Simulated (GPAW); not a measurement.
Two runs on MgBr2 (2H monolayer).

The cell holds 3 atoms: 1 Mg and 2 Br. Its edges and angles: a = 3.776 Å, b = 3.776 Å, c = 14.300 Å, α = 90.0°, β = 90.0°, γ = 120.0°. Vacuum lies along c.

```xyz
3
Lattice="3.7760 0.0000 0.0000 -1.8880 3.2701 0.0000 0.0000 0.0000 14.3000" Properties=species:S:1:pos:R:3
Mg    0.0000    2.1801    7.1500
Br    1.8880    1.0900    8.8224
Br    1.8880    1.0900    5.4776
```

The structure was relaxed with PBE. The runs that relaxed it are not among those shown.

The first (GPAW, one-shot HSE06 on PBE, PAW, 9×9×1 mesh, static) moved the gap on the mesh from 3.76 eV to 4.85 eV.

Question: What gap does the second give (GPAW, one-shot Hartree-Fock on PBE, PAW, 9×9×1 mesh, static)?

11.02 eV, that is +6.17 eV from the first. Without screening, exchange opens the gap far too much.

Measured cost of this study's runs, whether or not they are used above (GPAW, MgBr2, 3 atoms, k-mesh 9×9×1, cutoff 450 eV), all on 8 MPI ranks of Arm Neoverse V2, shared host:

| run | level | wall time |
| --- | --- | --- |
| SCF | PBE | 5.5 s |
| hybrid levels | HSE06 on PBE | 3 s |
| hybrid levels | Hartree-Fock on PBE | 3 s |

Each time is that of one step. Some steps read the files of earlier runs, which need not all be listed here.

[Paths, hosts, dates, memory and timing lines, banners, echoed tables and standing remarks are left out of the program output.]

[Logs are printed without paths, hosts, clocks, repeated set-up lines and the standing remarks that a program may print on its own settings, such as how far it seeks lower states.]

[Runs of the session that timed out or met a known fault of the program may be left out.]

[Hosts, paths, dates, database ids (printed as entryN), source tags and the programs' standing remarks are cut or masked in the printed files.]
